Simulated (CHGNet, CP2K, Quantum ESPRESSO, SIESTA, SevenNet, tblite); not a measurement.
# Binding in twisted 2H-MoS2/Janus WSSe monolayer on bilayer, 38.21° (63 atoms), from plane waves to learned potentials

How much energy holds the two parts of twisted 2H-MoS2/Janus WSSe monolayer on bilayer, 38.21° (63 atoms) together at one geometry, and how far do cheaper bases, tight binding and learned potentials lie from plane waves?

Results are calculated, not measured.

### 1. The cell

The cell holds 63 atoms (14 Mo, 35 S, 7 W and 7 Se), with edges of 8.44, 8.44 and 29.89 Å. Recipe: 2H-MoS2 (a = 3.16 Å) under Janus WSSe (a = 3.22 Å), monolayer on bilayer, commensurate cell of 7 unit cells a layer, twist 38.21 deg, both strained to the mean lattice constant; facing planes 3.22, 3.18 Å apart; 14 Å of vacuum; layers as built, displaced by a Gaussian of 0.01 Å. Regions: layer 1, 21 atoms; layer 2, 21 atoms; layer 3, 21 atoms.

### 2. The reference input

Quantum ESPRESSO 7.5: Kohn-Sham DFT, PBE+D3(BJ), SSSP efficiency 1.3.0 pseudopotentials, plane waves. Its input, pw.in, for the unchanged cell:

```
&control
  calculation = 'scf'
  pseudo_dir = './pseudo'
  outdir = './tmp'
  disk_io = 'none'
  tprnfor = .true.
/
&system
  ibrav = 0
  nat = 63
  ntyp = 4
  ecutwfc = 45
  ecutrho = 360
  nosym = .true.
  occupations = 'smearing'
  smearing = 'fd'
  degauss = 0.003675
  vdw_corr = 'dft-d3'
  dftd3_version = 4
  dftd3_threebody = .false.
/
&electrons
  conv_thr = 3.2e-07
  electron_maxstep = 100
  mixing_beta = 0.4
  mixing_mode = 'local-TF'
  diagonalization = 'david'
/
ATOMIC_SPECIES
Mo 95.950 Mo.upf
S 32.060 S.upf
W 183.840 W.upf
Se 78.971 Se.upf
CELL_PARAMETERS angstrom
8.43990 0.00000 0.00000
-4.21995 7.30917 0.00000
0.00000 0.00000 29.89000
ATOMIC_POSITIONS crystal
Mo 0.19283 0.23877 0.28649
S 0.23626 0.04672 0.33867
S 0.23714 0.04594 0.23361
Mo 0.33215 0.66344 0.28649
[... 57 atom lines left out ...]
S 0.76069 0.88773 0.76614
Se 0.75977 0.88642 0.65799
K_POINTS gamma
```

```console
$ OMP_NUM_THREADS=1 mpirun -np 4 pw.x -in pw.in > output.txt
```

It took 9.6 min on 4 MPI ranks of Arm Neoverse V1, shared host; peak memory 5.7 GiB; 38 min of CPU time.

It converged with an r.m.s. force component of 0.27 eV/Å.

### 3. Programs and settings

Every level solves the same cells as single points, and levels with atom-centred bases add cells with ghost atoms. CPU time is summed over a level's finished runs, on a host shared with the other runs, so it is rough; the force column is the median over cells of the r.m.s. difference of force components from the reference.

| level | basis or training data | k-points | runs finished | CPU time | peak memory (GiB) | force difference (meV/Å) |
| --- | --- | --- | --- | --- | --- | --- |
| QE, PBE+D3(BJ) | plane waves, SSSP efficiency, 45/360 Ry | Γ | 3 of 3 | 65 min | 5.7 | reference |
| CP2K double zeta, PBE+D3(BJ) | DZVP-MOLOPT-SR, GTH-PBE potentials, 600 Ry | Γ | 5 of 5 | - | - | 43 |
| tblite GFN1-xTB | tight binding with its own dispersion term | Γ | 3 of 3 | - | - | 359 |
| CHGNet 0.3.0 | trained on PBE(+U) plane-wave data | - | 3 of 3 | - | - | 110 |
| SevenNet 0 | trained on PBE(+U) plane-wave data | - | 3 of 3 | - | - | 130 |

The reference's own r.m.s. force component runs from 226 to 352 meV/Å over these cells.

### 4. Interaction energy

Whole cell less its two parts, each frozen at its place in the whole and solved in the same cell at the same level, so that each level's energy zero cancels. The face is 61.69 Å²; the nearest atoms of the two parts stand 3.19 Å apart. Counterpoise: each part solved again with the other's basis functions left in place, without its atoms.

```
                       level  interaction (eV)  per area (meV/Å²)  with counterpoise (meV/Å²)  pairwise dispersion term (meV/Å²)  the rest (meV/Å²)  net force on the upper part, outwards (eV/Å)
              QE, PBE+D3(BJ)            -1.653              -26.8                           -                              -38.1               11.3                                          0.59
CP2K double zeta, PBE+D3(BJ)            -1.925              -31.2                       -26.5                              -37.6                6.4                                          0.49
             tblite GFN1-xTB            -2.616              -42.4                           -                                  -                  -                                         -0.99
                CHGNet 0.3.0             0.553                9.0                           -                                  -                  -                                          1.20
                  SevenNet 0             0.242                3.9                           -                                  -                  -                                          1.11
```

The rest is the uncorrected interaction less the dispersion term. Worked for the reference: -56985.2826 eV for the whole, less -35357.4508 and -21626.1785 eV for the parts, leaves -1.6533 eV; over 61.69 Å² that is -26.8 meV/Å², or -0.43 J/m².

### 5. Gaps

Highest filled to lowest empty Kohn-Sham level on the runs' k-points, in eV; a dash marks partly filled levels or a spacing under 0.15 eV.

```
                       level  whole  lower part  upper part
              QE, PBE+D3(BJ)   1.15        1.54        2.27
CP2K double zeta, PBE+D3(BJ)   1.10        1.54        2.25
```

### 6. Outcome

With plane waves (PBE+D3(BJ)) the parts bind by 26.8 meV/Å² at this geometry: the dispersion term gives -38.1 and the rest 11.3 meV/Å². The reference's net force on the upper part is 0.59 eV/Å away from the lower one, so its minimum lies at another spacing. CP2K double zeta, PBE+D3(BJ) gives -31.2 meV/Å²; counterpoise takes 4.7 off the binding and leaves -26.5, closer to the reference, which lies between the two.

CP2K double zeta, PBE+D3(BJ) shares the reference's dispersion term within 1 meV/Å², so agreement with it tests only the rest. The net force on the upper part has the other sign in tblite GFN1-xTB. The learned potentials give 9.0 (CHGNet 0.3.0) and 3.9 (SevenNet 0) meV/Å². They carry no dispersion term, so the fair yardstick is the reference without it, 11.3 meV/Å². tblite GFN1-xTB gives -42.4 meV/Å², 1.6 times the reference. The gap of the whole cell runs from 1.10 to 1.15 eV over the DFT levels.

**Limits.** A layer with unlike faces bears a dipole, and the binding hangs on which face it turns to the gap (see the recipe and the input). The parts are frozen, so their deformation isn't counted. Without counterpoise, atom-centred bases tend to overbind, since each part borrows the other's functions; counterpoise can overcorrect a small basis. The parts also feel their periodic images across the vacuum, and no dipole correction is made. No level relaxed the geometry, so these aren't equilibrium binding energies. The reference samples only Γ, in a cell whose shortest periodic width is 7 Å. Spin–orbit coupling is left out, which matters for the levels of the heavy elements. The reference isn't exact: its cutoffs and mesh weren't converged further here. The learned potentials mimic data converged in k, so the sampling error of the reference's coarse mesh counts against them here, while programs on the same mesh share it. CP2K warns in some runs that its smearing reaches the highest orbitals computed, so too few empty orbitals were added. The reference has no spin polarisation, so local moments can't form. Where levels are smeared, the DFT runs use Fermi–Dirac occupations at 580 K (0.05 eV), and energies are free energies.

[Logs are printed without paths, hosts, clocks, repeated set-up lines and the standing remarks that a program may print on its own settings, such as how far it seeks lower states.]

[Hosts, paths, dates, database ids (printed as entryN), source tags and the programs' standing remarks are cut or masked in the printed files.]
